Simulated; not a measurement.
# Si2WN4 (MoSi2N4-type monolayer): the G0W0 gap against the k mesh

How dense a mesh does GW need for Si2WN4 (MoSi2N4-type monolayer), and how does the time grow?

Main program and level: unnamed code; G0W0 on PBE, plane waves, PAW; PAW set soft_1.

## 1. The structure

The cell holds 7 atoms: 1 W, 4 N and 2 Si. Its edges and angles: a = 2.914 Å, b = 2.914 Å, c = 37.200 Å, α = 90.0°, β = 90.0°, γ = 120.0°. It derives from N4Si2W1. Vacuum lies along c.

Structure file:

```xyz
7
Lattice="2.9140 0.0000 0.0000 -1.4570 2.5236 0.0000 0.0000 0.0000 37.2000" Properties=species:S:1:pos:R:3
W     0.0000    0.0000   18.6000
N     0.0000    1.6824   19.8542
N     0.0000    1.6824   17.3458
Si    0.0000    1.6824   21.6019
Si    0.0000    1.6824   15.5981
N     1.4570    0.8412   22.1060
N     1.4570    0.8412   15.0940
```

The structure was relaxed with PBE. The runs that relaxed it are not among those shown. Spin-orbit coupling is left out unless a step names it. The Coulomb interaction is cut off across the vacuum.

## 2. The 3×3×1 mesh

Now the one-shot GW correction: screening in the RPA, then the self-energy of the levels asked for. This step takes PAW set soft_1 files.

Contents of input.yaml:

```yaml
crystal:
  lattice:
    - [2.9139583244, 0.0, 0.0]
    - [-1.4569791622, 2.5235619345, 0.0]
    - [0.0, 0.0, 37.2]
  atoms:
    - { symbol: W, position: [0.0, 0.0, 0.5] }
    - { symbol: "N", position: [0.3333333333, 0.6666666667, 0.5337160717] }
    - { symbol: "N", position: [0.3333333333, 0.6666666667, 0.4662839283] }
    - { symbol: Si, position: [0.3333333333, 0.6666666667, 0.5806952339] }
    - { symbol: Si, position: [0.3333333333, 0.6666666667, 0.4193047661] }
    - { symbol: "N", position: [0.6666666667, 0.3333333333, 0.5942480184] }
    - { symbol: "N", position: [0.6666666667, 0.3333333333, 0.4057519816] }
  periodic: [true, true, false]
kpoints:
  mp_grid: { grid: [3, 3, 1] }
hamiltonian:
  xc: pbe
  pseudopotentials: { kind: paw, paw: { folder: soft_1 } }
scf:
  occupations: { method: fixed }
gw:
  n_empty_bands: 187
  ecut_chi: 45.0
  qp_bands: [v2, c2]
  qp_kpoints: band_edges
  screening: { model: contour_deformation }
```

Command:

```sh
$ dft run input.yaml --threads 3 --pin off --max-ram 92160MiB --backend cuda --events-out ev --progress --plain --runs-dir out --devices 1 --max-vram 13GiB
```

Numbers of over 12 decimals in the logs are rounded to 6 here.

Log:

```text
GPUs: using 1 of 1 available (devices: 1).
Engine: dft, x86_64-unknown-linux-gnu
Pseudopotentials: kind: paw
Pseudopotential: W, paw, valence charge 14, recommended cutoff 420 eV (normal), soft_1/W.paw
Pseudopotential: N, paw, valence charge 5, recommended cutoff 420 eV (normal), soft_1/N.paw
Pseudopotential: Si, paw, valence charge 4, recommended cutoff 420 eV (normal), soft_1/Si.paw
Functional definition: PBE
  parameter kappa = 0.804
  parameter beta = 0.066725
  exchange = pbe_x(kappa = kappa, mu = beta*pi^2/3)
  correlation = pbe_c(beta = beta)
device memory: the entry about to start is reckoned to put 2.5 GiB on a device that reports 52.4 GiB free (of which the cap on the GPU budget leaves the run 13.0 GiB)
GPU FFT provider: cuFFT
GPU libraries: cuBLAS 13.8.2, cuFFT 12.4.0, cuSOLVER 12.3.4
Crystal: 7 atoms, lattice volume = 273.552 Å³
Basis set: ecut = 420 eV, 5309 PW (Γ)
Bands: 28, of which v1, the nominal top of the filled ones, is band 21 counted from 1 (20 counted from 0)
Symmetry: 12 space group operations
Space group: P-6m2 (ITA 187), of the structure as read, at distance tolerance 6.5e-5 Å
k-points: 3 of 9 (time reversal used)
Non-local potential: W, projectors of the file, l = 0: 3, l = 1: 2, l = 2: 2, l = 3: 1
Non-local potential: N, projectors of the file, l = 0: 2, l = 1: 2, l = 2: 1
Non-local potential: Si, projectors of the file, l = 0: 2, l = 1: 2, l = 2: 1
PAW form: soft (Blöchl's): semilocal exchange-correlation on the pseudo side does not see the compensation charge
PAW one-centre angular grid: W, 590 points (default); XC on 64 Gauss nodes
PAW one-centre angular grid: N, 110 points (default); XC on 64 Gauss nodes
PAW one-centre angular grid: Si, 110 points (default); XC on 64 Gauss nodes
Initial density: superposition of atomic densities (neutral atoms: chi_scale 0, normalization atom)
Initial wavefunctions: pseudopotential atomic-orbital guess
GPU buffer pool allocated for 100000 grid points (all kernels)
GPU transforms: local potential and band sums: pruned to the plane-wave sphere, on 20×20×250
Functional: x = pbe(κ = 0.804, μ = 0.219515), c = pbe(β = 0.066725)
SCF iter   1: F=—  HF=-13207.275842 eV  |F-HF|=—  |Δ(HF+E_count)|=         —  Δρ=9.40e-2  dr2=2.68e1  ethr=3.10e-3  ⟨swp⟩=7.3  Hψ=565  notcnv=0  defer=14
preconditioner: auto → Resta (q_TF=auto, 1.996 Å⁻¹)  ε∞=1.9  [insulator: Δε(μ)=2.406 eV  Ē_g=13.534 eV  n_scr=22 (ndim 8)  ℏωp=13.1 eV  f_vac=0.709  ε∞_Penn≈1.9  vacuum switching on, ρ_ref=1.3e-2 e/Å³]
SCF iter   2: F=—  HF=-13200.876248 eV  |F-HF|=—  |Δ(HF+E_count)|=    6.40e0  Δρ=4.58e-2  dr2=6.97e0  ethr=3.10e-3  ⟨swp⟩=6.0  Hψ=368  notcnv=0  defer=15
SCF iter   3: F=—  HF=-13199.816665 eV  |F-HF|=—  |Δ(HF+E_count)|=    1.06e0  Δρ=1.79e-2  dr2=8.55e-1  ethr=3.10e-3  ⟨swp⟩=4.3  Hψ=221  notcnv=0  defer=14
SCF iter   4: F=—  HF=-13199.697950 eV  |F-HF|=—  |Δ(HF+E_count)|=   1.19e-1  Δρ=8.60e-3  dr2=1.07e-1  ethr=2.04e-3  ⟨swp⟩=2.7  Hψ=143  notcnv=0  defer=15
SCF iter   5: F=—  HF=-13199.695704 eV  |F-HF|=—  |Δ(HF+E_count)|=   2.25e-3  Δρ=1.20e-3  dr2=5.46e-3  ethr=2.55e-4  ⟨swp⟩=3.3  Hψ=173  notcnv=0  defer=15
SCF iter   6: F=—  HF=-13199.695762 eV  |F-HF|=—  |Δ(HF+E_count)|=   5.73e-5  Δρ=4.16e-4  dr2=4.68e-4  ethr=1.30e-5  ⟨swp⟩=4.0  Hψ=177  notcnv=0  defer=15
SCF iter   7: F=—  HF=-13199.695762 eV  |F-HF|=—  |Δ(HF+E_count)|=   4.53e-7  Δρ=1.79e-4  dr2=7.05e-5  ethr=1.12e-6  ⟨swp⟩=4.0  Hψ=206  notcnv=0  defer=15
SCF iter   8: F=—  HF=-13199.695782 eV  |F-HF|=—  |Δ(HF+E_count)|=   2.03e-5  Δρ=5.40e-5  dr2=7.86e-6  ethr=1.68e-7  ⟨swp⟩=3.0  Hψ=174  notcnv=0  defer=14
SCF iter   9: F=—  HF=-13199.695782 eV  |F-HF|=—  |Δ(HF+E_count)|=   2.89e-7  Δρ=9.56e-6  dr2=3.40e-7  ethr=1.87e-8  ⟨swp⟩=4.0  Hψ=182  notcnv=0  defer=14
SCF iter  10: F=-13199.695782 eV  HF=-13199.695782 eV  |F-HF|=4.27e-10  |Δ(HF+E_count)|=   1.08e-8  Δρ=1.54e-6  dr2=3.11e-9  ethr=2.38e-10  ⟨swp⟩=22.0  Hψ=647  notcnv=0
SCF 1 converged in 10 iterations: F = -13199.695782 eV  dr2 = 3.11e-9
[...]
device memory: the entry about to start is reckoned to put 3.4 GiB on a device that reports 52.4 GiB free (of which the cap on the GPU budget leaves the run 13.0 GiB)
NSCF: frozen V_eff on 3 k-points
[...]
device memory: the entry about to start is reckoned to put 4.7 GiB on a device that reports 55.3 GiB free (of which the cap on the GPU budget leaves the run 13.0 GiB)
NSCF: frozen V_eff on 3 k-points
G₀W₀ screening: q 1/3
[... further progress lines ...]
device memory: the entry about to start is reckoned to put 0.7 GiB on a device that reports 58.6 GiB free (of which the cap on the GPU budget leaves the run 13.0 GiB)
NSCF: frozen V_eff on 1 k-points
SCF converged after 10 iterations
Free energy (F): -13199.695782 eV
Harris-Foulkes:  -13199.695782 eV  (|F-HF|=4.27e-10)
Internal energy: -13199.695782 eV  (E = F + TS)
E sigma→0 (E₀):  -13199.695782 eV
Fermi energy:    -5.251593 eV
--- Per-component energies (eV) ---
  E_band       = -862.218907
  E_kinetic    = 1035.460846
  E_local      = -146435.854838  (includes V_loc(G=0)·N_el)
  E_nonlocal   = 155.477548
  E_hartree    = 72631.656484
  E_xc         = -622.216275
  E_vxc        = -633.465854  (∫ρ·V_xc dr)
  E_paw        = -10113.858414  (= ΣΔE_a)
  E_vpaw       = -247.159230  (= ΣTr[D̂ρ^β])
  E_aug_tail   = 0.003764  (compensation charges beyond the density's cutoff)
  E_ewald      = 70149.635103
  E_smearing   = -0.000000  (= −TS)
  E_closure    = -0.000000  (closes the sum)
  Σ components = -13199.695782   (vs F -13199.695782, Δ=0.00e0)
--- Band table (eV) ---
  k-point 0: bands = [... 17 lower, -8.0367, -8.0367, -7.8188, -5.2516, -2.3554, -2.3554, -1.6939 (-1.6939°), -1.6939 (-1.6939°), ... 3 higher]
  k-point 1: bands = [... 17 lower, -8.5247, -8.0046, -7.6138, -6.6450, -2.1595, -2.1476, -1.8473, -1.2006, ... 3 higher]
  k-point 2: bands = [... 17 lower, -8.6608, -7.9343, -7.6587, -5.5335, -3.2143, -0.6069, -0.1249, 0.1178, ... 3 higher]
  ° read free of the cell's end (the report's vacuum.weakly_bound_levels)
--- G₀W₀: contour deformation, 6 samples at zero and on the imaginary axis and 1 off it, 9 q-points, 187 empty bands' worth ---
  eigenvalues of the whole cell's RPA ε∞ on this k-mesh (on a slab, of 1 + 4πα/V) = 1.2073, 3.8748, 3.8748; static W/v taken at q = 0 is 0.387943
  bands read: the sum over 208 bands ends inside a degenerate multiplet in 1 slot, whose members it reads at an even weight; the widest, k=0: bands 208 to 209 (counted from 1) at 1/2 each
  gw.qp_kpoints: band_edges: 3 of 3 stored k-points solved, in 1 pass; an edge of the gap read off the rows below is read off those points alone
    ik  band        ε_KS         Σx   Σc(E_QP)       V_xc       Z   E_QP_lin       E_QP  E_QP is
     0    20     -7.8188   -21.0606     3.8716   -17.1355  0.7501    -7.8724    -7.8723  root
     0    21     -5.2516   -20.7095     1.6637   -19.3973  0.7586    -4.9024    -4.9001  root
     0    22     -2.3554   -15.0668    -3.7990   -19.8989  0.7543    -1.2869    -1.3223  root
     0    23     -2.3554   -15.0668    -3.7990   -19.8989  0.7543    -1.2869    -1.3223  root
     1    20     -7.6138   -21.1816     3.8492   -17.2777  0.7445    -7.6686    -7.6685  root
     1    21     -6.6450   -19.9925     2.1315   -17.9852  0.7520    -6.5212    -6.5208  root
     1    22     -2.1595    -9.1891    -4.3524   -14.3744  0.7709    -1.3041    -1.3266  root
     1    23     -2.1476   -12.6374    -4.1255   -17.6325  0.7585    -1.2515    -1.2781  root
     2    20     -7.6587   -21.0835     3.7876   -17.0773  0.7604    -7.8810    -7.8773  root
     2    21     -5.5335   -21.2341     2.0394   -19.5175  0.7565    -5.2128    -5.2107  root
     2    22     -3.2143   -15.9798    -3.8389   -20.7708  0.7530    -2.2316    -2.2622  root
     2    23     -0.6069   -15.3416    -4.7709   -21.0815  0.7285     0.3731     0.3620  root
```

Run time: 7.1 s. Hardware: 1 × NVIDIA H100 80GB HBM3 (shared by 6 runs) with 3 threads of AMD EPYC 7R13 (Zen 3), shared host; peak memory 1.1 GiB; 7.6 s of CPU time.

This step gave:

- bands summed: 208
- plane waves in the screening matrix: 215
- q-points in the mesh: 9
- G0W0 gap on the mesh: 2.638 eV
- k of the valence top: 0, 0, 0
- k of the conduction bottom: 0.3333, 0.3333, 0
- starting gap on the mesh: 2.037 eV
- Z at the valence top: 0.7586
- Z at the conduction bottom: 0.7530
- least direct G0W0 gap on the computed points: 2.948 eV

The gap on the mesh goes from 2.04 eV to 2.64 eV, a correction of +0.60 eV. Between the two edge states, bare exchange in place of the xc potential would open the gap by 6.10 eV, and correlation takes back 5.50 eV.

## 3. The 6×6×1 mesh

A second mesh at equal bands and cutoff isolates the sampling error.

Edit input.yaml of step 2 so:

```diff
@@ -15,3 +15,3 @@
 kpoints:
-  mp_grid: { grid: [3, 3, 1] }
+  mp_grid: { grid: [6, 6, 1] }
 hamiltonian:
```

Log:

```text
GPUs: using 1 of 1 available (devices: 1).
[...]
GPU FFT provider: cuFFT
GPU libraries: cuBLAS 13.8.2, cuFFT 12.4.0, cuSOLVER 12.3.4
Crystal: 7 atoms, lattice volume = 273.552 Å³
Basis set: ecut = 420 eV, 5309 PW (Γ)
Bands: 28, of which v1, the nominal top of the filled ones, is band 21 counted from 1 (20 counted from 0)
[... 1 set-up line as in the run before ...]
[...]
k-points: 7 of 36 (time reversal used)
[...]
GPU buffer pool allocated for 100000 grid points (all kernels)
[...]
SCF iter   1: F=—  HF=-13207.501433 eV  |F-HF|=—  |Δ(HF+E_count)|=         —  Δρ=9.32e-2  dr2=2.64e1  ethr=3.10e-3  ⟨swp⟩=7.4  Hψ=1293  notcnv=0  defer=31
[...]
SCF iter  10: F=-13200.048460 eV  HF=-13200.048460 eV  |F-HF|=3.01e-8  |Δ(HF+E_count)|=   9.59e-7  Δρ=3.39e-6  dr2=4.74e-8  ethr=2.38e-10  ⟨swp⟩=22.1  Hψ=1721  notcnv=0
SCF 1 converged in 10 iterations: F = -13200.048460 eV  dr2 = 4.74e-8
[...]
0    20     -7.7455   -21.1065     3.6669   -17.1818  0.7684    -8.0046    -8.0033  root
     0    21     -5.1168   -20.5334     1.3039   -19.3995  0.7783    -4.9472    -4.9468  root
     0    22     -2.2252   -15.1837    -3.4562   -19.8892  0.7718    -0.9392    -0.9758  root
     0    23     -2.2252   -15.1837    -3.4562   -19.8892  0.7718    -0.9392    -0.9758  root
     1    20     -7.6164   -21.5511     3.7049   -17.6850  0.7668    -7.7781    -7.7777  root
     1    21     -5.7503   -20.5437     1.6701   -18.9662  0.7731    -5.6577    -5.6576  root
     1    22     -2.3828   -14.1218    -3.4932   -18.7605  0.7813    -1.2087    -1.2373  root
     1    23     -2.1916   -15.4415    -3.5657   -20.2328  0.7722    -0.9308    -0.9660  root
[...]
6    20     -7.6164   -21.1410     3.6045   -17.1057  0.7653    -8.0512    -8.0472  root
     6    21     -5.4183   -20.7444     1.4365   -19.5200  0.7779    -5.2068    -5.2062  root
     6    22     -3.0682   -16.6555    -3.0424   -20.7773  0.7780    -1.9664    -1.9888  root
     6    23     -0.5009   -15.2403    -4.6362   -21.0491  0.7550     0.7179     0.6717  root
[key lines of the parts left out:]
SCF converged after 10 iterations
Free energy (F): -13200.048460 eV
Fermi energy:    -5.116804 eV
```

Elapsed: 12 s, on 1 × NVIDIA H100 80GB HBM3 (shared by 6 runs) with 3 threads; peak memory 1.3 GiB; 14 s of CPU time.

Numbers from this step:

```
bands summed                                 : 208
plane waves in the screening matrix          : 215
q-points in the mesh                         : 36
G0W0 gap on the mesh                         : 2.958 eV
k of the valence top                         : 0, 0, 0
k of the conduction bottom                   : 0.3333, 0.3333, 0
starting gap on the mesh                     : 2.049 eV
Z at the valence top                         : 0.7783
Z at the conduction bottom                   : 0.7780
least direct G0W0 gap on the computed points : 3.217 eV
```

Against the run with 3×3×1 mesh, 187 empty bands, screening to 45 eV, PAW set soft_1 files, the gap moves by +0.32 eV.

## 4. The 9×9×1 mesh

Edit input.yaml of step 3 so:

```diff
@@ -15,3 +15,3 @@
 kpoints:
-  mp_grid: { grid: [6, 6, 1] }
+  mp_grid: { grid: [9, 9, 1] }
 hamiltonian:
```

Log:

```text
GPUs: using 1 of 1 available (devices: 1).
[...]
GPU FFT provider: cuFFT
GPU libraries: cuBLAS 13.8.2, cuFFT 12.4.0, cuSOLVER 12.3.4
Crystal: 7 atoms, lattice volume = 273.552 Å³
Basis set: ecut = 420 eV, 5309 PW (Γ)
Bands: 28, of which v1, the nominal top of the filled ones, is band 21 counted from 1 (20 counted from 0)
[... 1 set-up line as in the run before ...]
[...]
k-points: 12 of 81 (time reversal used)
[...]
1    23     -2.2165   -15.3117    -3.4726   -20.0420  0.7742    -0.9262    -0.9589  root
[...]
11    20     -7.6157   -21.1361     3.5797   -17.1059  0.7680    -8.0699    -8.0662  root
    11    21     -5.4169   -20.6476     1.3385   -19.5198  0.7811    -5.2068    -5.2063  root
    11    22     -3.0645   -16.7697    -2.9264   -20.7773  0.7816    -1.9648    -1.9833  root
    11    23     -0.4997   -15.2363    -4.6240   -21.0490  0.7567     0.7348     0.6889  root
[key lines of the parts left out:]
SCF converged after 10 iterations
Free energy (F): -13200.050639 eV
Fermi energy:    -5.113428 eV
```

Wall time 27 s (1 × NVIDIA H100 80GB HBM3 (shared by 6 runs) with 3 threads); peak memory 1.4 GiB; 47 s of CPU time.

Numbers from this step:

- bands summed: 208
- plane waves in the screening matrix: 215
- G0W0 gap on the mesh: 2.977 eV
- k of the valence top: 0, 0, 0
- k of the conduction bottom: 0.3333, 0.3333, 0
- starting gap on the mesh: 2.049 eV
- least direct G0W0 gap on the computed points: 3.223 eV

Against the run with 6×6×1 mesh, 187 empty bands, screening to 45 eV, PAW set soft_1 files, the gap moves by +0.019 eV.

## 5. The 12×12×1 mesh

Edit input.yaml of step 4 so:

```diff
@@ -15,3 +15,3 @@
 kpoints:
-  mp_grid: { grid: [9, 9, 1] }
+  mp_grid: { grid: [12, 12, 1] }
 hamiltonian:
```

Log:

```text
GPUs: using 1 of 1 available (devices: 1).
[...]
GPU FFT provider: cuFFT
GPU libraries: cuBLAS 13.8.2, cuFFT 12.4.0, cuSOLVER 12.3.4
Crystal: 7 atoms, lattice volume = 273.552 Å³
Basis set: ecut = 420 eV, 5309 PW (Γ)
Bands: 28, of which v1, the nominal top of the filled ones, is band 21 counted from 1 (20 counted from 0)
[... 1 set-up line as in the run before ...]
[...]
k-points: 19 of 144 (time reversal used)
[...]
1    23     -2.2211   -15.2629    -3.4473   -19.9762  0.7744    -0.9229    -0.9550  root
[...]
18    20     -7.6158   -21.1348     3.5743   -17.1059  0.7687    -8.0742    -8.0704  root
    18    21     -5.4171   -20.6226     1.3158   -19.5197  0.7818    -5.2047    -5.2042  root
    18    22     -3.0645   -16.7988    -2.8990   -20.7773  0.7825    -1.9676    -1.9851  root
    18    23     -0.4999   -15.2354    -4.6208   -21.0490  0.7571     0.7373     0.6929  root
[key lines of the parts left out:]
SCF converged after 11 iterations
Free energy (F): -13200.050893 eV
Fermi energy:    -5.113460 eV
```

It took 60 s on 1 × NVIDIA H100 80GB HBM3 (shared by 6 runs) with 3 threads; peak memory 1.6 GiB.

Numbers from this step:

```yaml
bands_summed: 208
plane_waves_in_the_screening_matrix: 215
g0w0_gap_on_the_mesh: 2.977 eV
k_of_the_valence_top: 0, 0, 0
k_of_the_conduction_bottom: 0.3333, 0.3333, 0
starting_gap_on_the_mesh: 2.049 eV
least_direct_g0w0_gap_on_the_computed_points: 3.219 eV
```

Against the run with 9×9×1 mesh, 187 empty bands, screening to 45 eV, PAW set soft_1 files, the gap moves by +0.001 eV.

## 6. The meshes together

Times are wall times on 1 × NVIDIA H100 80GB HBM3 (shared by 6 runs) with 3 threads of AMD EPYC 7R13 (Zen 3), shared host, good to a factor of about two.

| mesh | points | irreducible | start (eV) | G0W0 (eV) | shift (eV) | mean of 1 + 4πα/V (set by the cell height) | time |
| --- | --- | --- | --- | --- | --- | --- | --- |
| 3×3×1 | 9 | 3 | 2.037 | 2.638 | +0.601 | 2.99 | 7.1 s |
| 6×6×1 | 36 | 7 | 2.049 | 2.958 | +0.909 | 2.42 | 12 s |
| 9×9×1 | 81 | 12 | 2.049 | 2.977 | +0.928 | 2.38 | 27 s |
| 12×12×1 | 144 | 19 | 2.049 | 2.977 | +0.928 | 2.37 | 60 s |

## 7. Outcome

| Quantity | Value |
| --- | --- |
| 3×3×1 | 2.638 eV (shift +0.601) |
| 6×6×1 | 2.958 eV (shift +0.909) |
| 9×9×1 | 2.977 eV (shift +0.928) |
| 12×12×1 | 2.977 eV (shift +0.928) |
| settings | PBE start, 187 empty bands, 45 eV |

In words: The shift is +0.60 eV on 3×3×1 and +0.93 eV on 12×12×1; the last step moves it by +0.001 eV. The mean of 1 + 4πα/V (set by the cell height) ranges from 2.37 to 2.99 and ends at 2.37; the coarsest mesh overstates it. From 9 to 144 points the time grows 8.5-fold. Bands and cutoff are modest here, so the values stand off the basis limit. The mesh in the plane is coarse for a sheet; gap and any exciton binding can still move on denser ones. The many-body steps are scalar-relativistic: spin-orbit coupling is not in them.

[Paths, hosts, dates, memory and timing lines, banners, echoed tables and standing remarks are left out of the program output.]

[Logs are printed without paths, hosts, clocks, repeated set-up lines and the standing remarks that a program may print on its own settings, such as how far it seeks lower states.]

[Runs of the session that timed out or met a known fault of the program may be left out.]

[Cells called generated may have been cut or substituted from an entry of the Crystallography Open Database or the Materials Project.]

[Hosts, paths, dates, database ids (printed as entryN), source tags and the programs' standing remarks are cut or masked in the printed files.]
